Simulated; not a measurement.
# 1T-CoCl2 under 1T-VTe2, AC: dipole of the cell against applied field, fitted and tested on a withheld row

System: 1T-CoCl2 under 1T-VTe2, AC, 2 Cl, 1 Co, 2 Te and 1 V in the cell. Cell as run: a = 3.503, b = 3.503, c = 27.810 Å, angles 90.0, 90.0, 120.0°, 6 atoms. From the study “Stack of 1T-CoCl2 under 1T-VTe2, shifted by two thirds of the diagonal in a perpendicular field”.

Method: plane-wave DFT, PBEsol+U-D3(BJ), built-in PAW; response to a field along the normal, atoms held. The program's warnings: dispersion switch in reach, filled band counts differ across k points and stability check not made. There is no gap over 0.03 eV, with or without the field. Spin-orbit coupling is left out, which matters for the bands of elements this heavy.

The table, with one value held back:

```csv
applied field (V/Å),dipole of the cell (e·Å)
-0.3,-0.1872
-0.1,-0.0555
0,0.0139
0.1,?
0.5,0.3635
```

Choose a law, fit it, and give the withheld dipole of the cell (applied field = 0.1 V/Å).

**Law.** In a weak field the induced dipole is proportional to the field, so the points should lie on a straight line whose intercept is the permanent dipole. In symbols, p = c0 + c1 F, with dipole of the cell in e·Å.

**Fit.** Least squares on 4 rows: the means are 0.025 for F and 0.033675 for the value; the sums about the means are Sxx = 0.3475 and Sxy = 0.240092. So c1 = Sxy/Sxx = 0.690914 and c0 = 0.033675 − c1 × 0.025 = 0.016402.

```csv
applied field (V/Å),computed,fit,computed − fit
-0.3,-0.1872,-0.19087,0.00367
-0.1,-0.0555,-0.05269,-0.00281
0,0.0139,0.01640,-0.00250
0.5,0.3635,0.36186,0.00164
```

The slope, 0.691 e Å²/V, is the response of the cell; times 14.40 eV Å it is a polarisability volume α of 9.95 Å³. Over the cell's area of 10.63 Å², 4πα/A = 11.8 Å, which in a slab model is d (1 − 1/ε).

**Prediction.** At applied field = 0.1 V/Å the law predicts 0.08549 e·Å. The computed value is 0.0836 e·Å, 0.00189 below the prediction (2.2 % of it). The row lies between fitted rows, so this is an interpolation. The miss is smaller than the rms residual of the fit, 0.00275.

Measured cost of this study's runs, whether or not they are used above (PBEsol+U-D3(BJ), spin-polarised, VCoTe2Cl2, 6 atoms, k-mesh 18×18×1, cutoff 420 eV), all on 4 threads of Arm Neoverse V1, shared host:

| run | runs | wall time |
| --- | --- | --- |
| SCF, bands and DOS | 2 | 9.2 to 11 min each |
| SCF and bands | 3 | 12 min each |

[Logs are printed without paths, hosts, clocks, repeated set-up lines and the standing remarks that a program may print on its own settings, such as how far it seeks lower states.]

[Hosts, paths, dates, database ids (printed as entryN), source tags and the programs' standing remarks are cut or masked in the printed files.]

[Maps of the electrostatic potential energy from the program leave out the sawtooth potential of an applied field or a dipole correction, so their vacuum need not be flat; planar profiles and work functions include it.]
